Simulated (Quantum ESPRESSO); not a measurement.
# BP (F-43m): third-order response, part 2 of 3

Which lines does BP (F-43m) show in Raman and infrared spectra?

Quantum ESPRESSO 8.0 development, patched; DFT LDA, scalar-relativistic, plane waves, PseudoDojo norm-conserving pseudopotentials.

So far. Step 2 (A probe with smearing): A gap of 1.3 eV opens on this mesh, so the crystal is taken as an insulator; the start stands at -5.5 GPa. Step 4 (Self-consistent run for the response): The cell stands at -0.046 GPa, close enough for phonons. The relaxed cell has a = 4.487 Å (conventional setting).

**5. Zone-centre response**

At q = 0 one unit cell holds all displacements; symmetry groups them into irreducible representations that are solved one by one. The response to a field gives ε∞ and the Born charges, which polar modes need. Third-order response adds the Raman tensors.

ph.in reads:

```
phonons
&INPUTPH
  prefix = 'x'
  outdir = './tmp'
  fildyn = 'g.dyn'
  tr2_ph = 1.0d-18
  epsil  = .true.
  lraman = .true.
  elop   = .true.
/
0.000000000000 0.000000000000 0.000000000000
```

Run with:

```
> OMP_NUM_THREADS=1 mpirun -n 4 ph.x -nk 4 -in ph.in > ph.out
```

Log:

```text
[banners, grids, parts of the stress and lines that vanish by symmetry left out]
[banner, memory and clock lines left out]
Program PHONON v.8.0dev

     Dynamical matrices for q-points given in input
     (   1q-points):
       N         xq(1)         xq(2)         xq(3)
       1   0.000000000   0.000000000   0.000000000

     ./tmp/x.save/

     IMPORTANT: XC functional enforced from input :
     Exchange-correlation= PW
                           (   1   4   0   0   0   0   0)
     Any further DFT definition will be discarded
     Please, verify this is what you really want

     G-vector sticks info

     Reading collected, re-writing distributed wavefunctions in ./tmp/

     Number and degeneracy of irreps per q-point
       N         xq(1)         xq(2)         xq(3)   N irreps
       1   0.000000000   0.000000000   0.000000000       2
        3   3

     Calculation of q =    0.0000000   0.0000000   0.0000000

     phonons

     bravais-lattice index     =            2
     lattice parameter (alat)  =       8.4794  a.u.
     unit-cell volume          =     152.4164 (a.u.)^3
     number of atoms/cell      =            2
     number of atomic types    =            2
     kinetic-energy cut-off    =      76.0000  Ry
     charge density cut-off    =     304.0000  Ry
     convergence threshold     =      1.0E-18
     beta                      =       0.7000
     number of iterations used =            4
     Exchange-correlation= PW
                           (   1   4   0   0   0   0   0)

     celldm(1)=    8.47938  celldm(2)=    0.00000  celldm(3)=    0.00000
     celldm(4)=    0.00000  celldm(5)=    0.00000  celldm(6)=    0.00000

     crystal axes: (cart. coord. in units of alat)
               a(1) = ( -0.5000  0.0000  0.5000 )
               a(2) = (  0.0000  0.5000  0.5000 )
               a(3) = ( -0.5000  0.5000  0.0000 )

     reciprocal axes: (cart. coord. in units 2 pi/alat)
               b(1) = ( -1.0000 -1.0000  1.0000 )
               b(2) = (  1.0000  1.0000  1.0000 )
               b(3) = ( -1.0000  1.0000 -1.0000 )

     Atoms inside the unit cell:

     Cartesian axes

     site n.  atom      mass           positions (alat units)
        1  B      10.8100   tau(    1) = (    0.00000    0.00000    0.00000  )
        2  P      30.9738   tau(    2) = (   -0.25000    0.25000    0.25000  )

     Computing dynamical matrix for
                    q = (   0.0000000   0.0000000   0.0000000 )

     25 Sym.Ops. (with q -> -q+G )

     G cutoff =  553.6582  (  13635 G-vectors)     FFT grid: ( 36, 36, 36)
     number of k points=    72
                       cart. coord. in units 2pi/alat
        k(    1) = (   0.0000000   0.0000000   0.0000000), wk =   0.0011574
        k(    2) = (  -0.0833333   0.0833333  -0.0833333), wk =   0.0092593
        k(    3) = (  -0.1666667   0.1666667  -0.1666667), wk =   0.0092593
        [... further k-points left out ...]

     PseudoPot. # 1 for B  read from file:
     ./pseudo/B.upf
     Pseudo is Norm-conserving + core correction, Zval =  3.0

     PseudoPot. # 2 for P  read from file:
     ./pseudo/P.upf
     Pseudo is Norm-conserving + core correction, Zval =  5.0

     Mode symmetry, T_d (-43m)  point group:

     Electric field:
     Dielectric constant
     Born effective charges as d Force / d E
     Raman tensor
     Electro-optic tensor

     Atomic displacements:
     There are    2 irreducible representations

     Representation     1      3 modes -  To be done

     Representation     2      3 modes -  To be done

     Alpha used in Ewald sum =   2.8000

     Electric Fields Calculation

     The passes end when |ddv_scf|^2 is under  1.2E-19 (on this mesh; tr2_ph alone asks  1.0E-18)

      iter #   1   av.it.:   6.4
      thresh= 1.000E-02 alpha_mix =  0.700 |ddv_scf|^2 =  5.779E-08

      [... iterations left out ...]
      iter #   8   av.it.:  11.7
      thresh= 7.301E-11 alpha_mix =  0.700 |ddv_scf|^2 =  1.469E-21

     End of electric fields calculation

          Dielectric constant in cartesian axis

          (       9.159356640       0.000000000       0.000000000 )
          (       0.000000000       9.159356640      -0.000000000 )
          (      -0.000000000      -0.000000000       9.159356640 )

          Effective charges (d Force / dE) in cartesian axis without acoustic sum rule applied (asr)

           atom    1  B     Mean Z*:       -0.64511
      Ex  (       -0.64511       -0.00000        0.00000 )
      Ey  (        0.00000       -0.64511        0.00000 )
      Ez  (        0.00000        0.00000       -0.64511 )
           atom    2  P     Mean Z*:        0.64149
      Ex  (        0.64149       -0.00000       -0.00000 )
      Ey  (       -0.00000        0.64149        0.00000 )
      Ez  (       -0.00000        0.00000        0.64149 )

          Effective charges Sum: Mean:       -0.00362
             -0.00362       -0.00000       -0.00000
             -0.00000       -0.00362        0.00000
              0.00000        0.00000       -0.00362

          Effective charges (d Force / dE) in cartesian axis with asr applied:
           atom    1  B     Mean Z*:       -0.64330
      E*x (       -0.64330        0.00000        0.00000 )
      E*y (        0.00000       -0.64330       -0.00000 )
      E*z (        0.00000       -0.00000       -0.64330 )
           atom    2  P     Mean Z*:        0.64330
      E*x (        0.64330       -0.00000       -0.00000 )
      E*y (       -0.00000        0.64330        0.00000 )
      E*z (       -0.00000        0.00000        0.64330 )

     Calling punch_plot_e
     Writing on file  drho

     Computing Pc [DH,Drho] |psi>

     Derivative coefficient:  0.001000    Threshold: 1.00E-12
     Non-scf  u_k: avg # of iterations = 17.9
     Non-scf Du_k: avg # of iterations = 25.6

          Dielectric constant from finite-differences

          (       9.159283665      -0.000000000       0.000000000 )
          (      -0.000000000       9.159283665      -0.000000000 )
          (       0.000000000       0.000000000       9.159283665 )

              Electro-optic tensor is defined as
            the derivative of the dielectric tensor
              with respect to one electric field
                 units are Rydberg a.u.

            to obtain the static chi^2 multiply by 1/2

            to convert to pm/Volt multiply per 2.7502

          Electro-optic tensor in cartesian axis:

          (       0.000000000      -0.000000000      -0.000000000 )
          (       0.000000000      -0.000000000      18.861254444 )
          (      -0.000000000      18.861254444      -0.000000000 )

          (      -0.000000000      -0.000000000      18.861254444 )
          (      -0.000000000      -0.000000000       0.000000000 )
          (      18.861254444       0.000000000      -0.000000000 )

          (       0.000000000      18.861254444      -0.000000000 )
          (      18.861254444       0.000000000      -0.000000000 )
          (      -0.000000000      -0.000000000       0.000000000 )

          Electro-optic tensor: contribution #   1

          (      -0.000000000      -0.000000000       0.000000000 )
          (      -0.000000000       0.000000000      18.752998200 )
          (      -0.000000000      18.752998200       0.000000000 )

          (       0.000000000       0.000000000      18.752998200 )
          (       0.000000000       0.000000000      -0.000000000 )
          (      18.752998200       0.000000000      -0.000000000 )

          (      -0.000000000      18.752998200       0.000000000 )
          (      18.752998200      -0.000000000       0.000000000 )
          (      -0.000000000      -0.000000000       0.000000000 )

          Electro-optic tensor: contribution #   2

          (       0.000000000      -0.000000000       0.000000000 )
          (      -0.000000000      -0.000000000       0.108256244 )
          (      -0.000000000       0.108256244      -0.000000000 )

          (       0.000000000      -0.000000000       0.108256244 )
          (      -0.000000000      -0.000000000       0.000000000 )
          (       0.108256244       0.000000000      -0.000000000 )

          (      -0.000000000       0.108256244      -0.000000000 )
          (       0.108256244      -0.000000000       0.000000000 )
          (      -0.000000000       0.000000000      -0.000000000 )

     Computing Second order response

      iter #   1   av.it.:   9.9
      thresh= 1.000E-02 alpha_mix =  0.700 |ddv_scf|^2 =  4.328E-07

      [... iterations left out ...]
      iter #   9   av.it.:  12.9
      thresh= 5.349E-11 alpha_mix =  0.700 |ddv_scf|^2 =  1.815E-20

          Raman tensor (au^-1) in cartesian axis

           atom      1
          (       0.000000000       0.000000000       0.000000000 )
          (      -0.000000000       0.000000000       2.932379230 )
          (      -0.000000000       2.932379230      -0.000000000 )

          (       0.000000000       0.000000000       2.932379230 )
          (       0.000000000       0.000000000      -0.000000000 )
          (       2.932379230      -0.000000000       0.000000000 )

          (      -0.000000000       2.932379230      -0.000000000 )
          (       2.932379230      -0.000000000       0.000000000 )
          (      -0.000000000       0.000000000      -0.000000000 )

           atom      2
          (       0.000000000      -0.000000000       0.000000000 )
          (       0.000000000      -0.000000000      -2.933025198 )
          (       0.000000000      -2.933025198       0.000000000 )

          (       0.000000000       0.000000000      -2.933025198 )
          (      -0.000000000      -0.000000000       0.000000000 )
          (      -2.933025198       0.000000000       0.000000000 )

          (       0.000000000      -2.933025198       0.000000000 )
          (      -2.933025198      -0.000000000       0.000000000 )
          (       0.000000000      -0.000000000       0.000000000 )

     Raman tensor (A^2)

     atom #    1    pol.  1
      0.844503925039E-15      0.663819364333E-15      0.903422803530E-16
     -0.844503925039E-15      0.844503925039E-15      0.995965627720E+01
     -0.286738541990E-15      0.995965627720E+01     -0.481170841011E-14
     atom #    1    pol.  2
      0.217214265371E-14      0.235282721441E-14      0.995965627720E+01
      0.903422803530E-16      0.141798100902E-14     -0.368046594308E-14
[...]
atom #    1    pol.  3
[...]
atom #    2    pol.  1
[...]
atom #    2    pol.  2
[...]
atom #    2    pol.  3
[...]
0.379044784959E-14     -0.773801270850E-15      0.228212456022E-14

     Representation #   1 modes #   1   2   3

     Self-consistent Calculation

     The passes end when |ddv_scf|^2 is under  1.2E-19 (on this mesh; tr2_ph alone asks  1.0E-18)

      iter #   1   av.it.:   6.8
      thresh= 1.000E-02 alpha_mix =  0.700 |ddv_scf|^2 =  4.140E-08

      [... iterations left out ...]
      iter #   8   av.it.:  11.9
      thresh= 7.629E-11 alpha_mix =  0.700 |ddv_scf|^2 =  3.887E-21

     End of self-consistent calculation

     Convergence has been achieved

     Representation #   2 modes #   4   5   6

     Self-consistent Calculation

     The passes end when |ddv_scf|^2 is under  1.2E-19 (on this mesh; tr2_ph alone asks  1.0E-18)

      iter #   1   av.it.:   7.0
      thresh= 1.000E-02 alpha_mix =  0.700 |ddv_scf|^2 =  4.172E-08

      [... iterations left out ...]
      iter #   8   av.it.:  11.9
      thresh= 5.252E-11 alpha_mix =  0.700 |ddv_scf|^2 =  2.359E-21

     End of self-consistent calculation

     Convergence has been achieved

     Number of q in the star =    1
     List of q in the star:
          1   0.000000000   0.000000000   0.000000000

          Dielectric constant in cartesian axis

          (       9.159356640       0.000000000       0.000000000 )
          (       0.000000000       9.159356640      -0.000000000 )
          (      -0.000000000      -0.000000000       9.159356640 )

          Effective charges (d Force / dE) in cartesian axis without acoustic sum rule applied (asr)

           atom    1  B     Mean Z*:       -0.64511
      Ex  (       -0.64511       -0.00000        0.00000 )
      Ey  (        0.00000       -0.64511        0.00000 )
      Ez  (        0.00000        0.00000       -0.64511 )
           atom    2  P     Mean Z*:        0.64149
      Ex  (        0.64149       -0.00000       -0.00000 )
      Ey  (       -0.00000        0.64149        0.00000 )
      Ez  (       -0.00000        0.00000        0.64149 )

          Effective charges Sum: Mean:       -0.00362
             -0.00362       -0.00000       -0.00000
             -0.00000       -0.00362        0.00000
              0.00000        0.00000       -0.00362

          Effective charges (d Force / dE) in cartesian axis with asr applied:
           atom    1  B     Mean Z*:       -0.64330
      E*x (       -0.64330        0.00000        0.00000 )
      E*y (        0.00000       -0.64330       -0.00000 )
      E*z (        0.00000       -0.00000       -0.64330 )
           atom    2  P     Mean Z*:        0.64330
      E*x (        0.64330       -0.00000       -0.00000 )
      E*y (       -0.00000        0.64330        0.00000 )
      E*z (       -0.00000        0.00000        0.64330 )

     Diagonalizing the dynamical matrix

     q = (    0.000000000   0.000000000   0.000000000 )

 **************************************************************************
     freq (    1) =      -0.017034 [THz] =      -0.568198 [cm-1]
     freq (    2) =      -0.017034 [THz] =      -0.568198 [cm-1]
     freq (    3) =      -0.017034 [THz] =      -0.568198 [cm-1]
     freq (    4) =      24.618967 [THz] =     821.200343 [cm-1]
     freq (    5) =      24.618967 [THz] =     821.200343 [cm-1]
     freq (    6) =      24.618967 [THz] =     821.200343 [cm-1]
 **************************************************************************

     Mode symmetry, T_d (-43m)  point group:

     freq (   1-   3) =         -0.6  [cm-1]   --> T_2  G_15 P_4   I+R
     freq (   4-   6) =        821.2  [cm-1]   --> T_2  G_15 P_4   I+R
```

Elapsed: 6.1 min, on 4 MPI ranks of AMD EPYC (Zen 3), shared host; 24 min of CPU time.

Numbers from this step:

| Property | Result |
| --- | --- |
| miss of the charge sum rule | 0.003620 e |
| largest acoustic frequency at the zone centre before the sum rule | -0.57 cm⁻¹ |
| highest optical zone-centre mode (no LO-TO term) | 821.2 cm⁻¹ |
| lowest optical zone-centre mode | 821.2 cm⁻¹ |
| mean high-frequency dielectric constant | 9.159 |
| largest Born charge in size (third of the trace) | 0.6451 e |

Born charge (rows field, columns displacement), before the sum rule (e), principal values of the symmetric part by kind of site:

```tsv
atom	atoms with these values	low	middle	high	mean
B1	1	-0.6451	-0.6451	-0.6451	-0.6451
P2	1	0.6415	0.6415	0.6415	0.6415
```

In full for P2:

```
0.6415 0.0000 0.0000
0.0000 0.6415 0.0000
0.0000 0.0000 0.6415
```

High-frequency dielectric tensor:

```
9.16 0.00 0.00
0.00 9.16 0.00
0.00 0.00 9.16
```

The acoustic modes at Γ come out as far as 0.6 cm⁻¹ from zero, where they should vanish, a small numerical error; the Born charges miss their sum rule by 0.0036 e, which is good.

**6. Zone-centre analysis**

A rigid shift of the crystal must cost nothing, but grids and finite bases break this; the acoustic sum rule is imposed before the matrix is diagonalised again. With Born charges the intensities follow, and the static dielectric tensor.

dynmat.in reads:

```
&INPUT
  fildyn = 'g.dyn'
  asr    = 'simple'
  fileig = 'dynmat.eig'
  lperm  = .true.
/
```

Run with:

```
> dynmat.x -in dynmat.in > dynmat.out
```

Log:

```text
[banner, memory and clock lines left out]
Program DYNMAT v.8.0dev

     Reading Dynamical Matrix from file g.dyn
     ...Force constants read
     ...epsilon and Z* read
     ...Raman cross sections read
     A direction for q was not specified:TO-LO splitting will be absent

     Polarizability (A^3 units)
     multiply by 0.268833 for Clausius-Mossotti correction (not under assume_isolated = 'mt')
        14.664973    0.000000   -0.000000
         0.000000   14.664973   -0.000000
         0.000000   -0.000000   14.664973

     IR activities are in (D/A)^2/amu units
     Raman activities are in A^4/amu units
     multiply Raman by 0.005223 for Clausius-Mossotti correction (not under assume_isolated = 'mt')

# mode   [cm-1]    [THz]      IR          Raman   depol.fact
    1     -0.00   -0.0000    0.0000         0.0000    0.7500
    2      0.00    0.0000    0.0000         0.0000    0.7500
    3      0.00    0.0000    0.0000         0.0000    0.7500
    4    821.20   24.6190    1.1915       259.9832    0.7500
    5    821.20   24.6190    1.1915       259.9832    0.7500
    6    821.20   24.6190    1.1915       259.9832    0.7500

Electronic dielectric permittivity tensor (relative, adimensional)
         9.159357    0.000000   -0.000000
         0.000000    9.159357   -0.000000
         0.000000   -0.000000    9.159357

 ... with zone-center polar mode contributions
         9.326198    0.000000    0.000000
         0.000000    9.326198   -0.000000
         0.000000   -0.000000    9.326198
```

Run time: 0.78 s. Hardware: 1 thread.

Read from the output:

- mean static dielectric constant: 9.326

Unit eigenvectors of the mass-weighted matrix after the sum rule; no LO-TO term. Modes at Γ, with each element's share of the kinetic energy:

```tsv
mode	frequency (cm⁻¹)	symmetry	B %	P %
1	0.0	acoustic	26	74
2	0.0	acoustic	26	74
3	0.0	acoustic	26	74
4	821.2	T2	74	26
5	821.2	T2	74	26
6	821.2	T2	74	26
```

Displacements in mode 4 (821.2 cm⁻¹), the largest set to 1:
```
B1   0.00  0.00  1.00
P2   0.00  0.00 -0.35
```

Degenerate modes summed, no LO-TO term. Infrared lines, with heights relative to the strongest:

```tsv
position (cm⁻¹)	lines merged	label	IR intensity, relative
821	3	T2	100
```

Degenerate modes summed. Raman lines, with heights relative to the strongest:

```tsv
position (cm⁻¹)	lines merged	label	Raman activity, relative
821	3	T2	100
```

Static dielectric tensor (ions relaxed, fixed cell):

```
9.33 0.00 0.00
0.00 9.33 0.00
0.00 0.00 9.33
```

The rule moves no optical mode by more than 0.1 cm⁻¹.

(Continued in part 3 of 3.)

[Host names and launcher messages were left out of these logs when they were recorded.]

[Logs are printed without paths, hosts, clocks, repeated set-up lines and the standing remarks that a program may print on its own settings, such as how far it seeks lower states.]

[Hosts, paths, dates, database ids (printed as entryN), source tags and the programs' standing remarks are cut or masked in the printed files.]
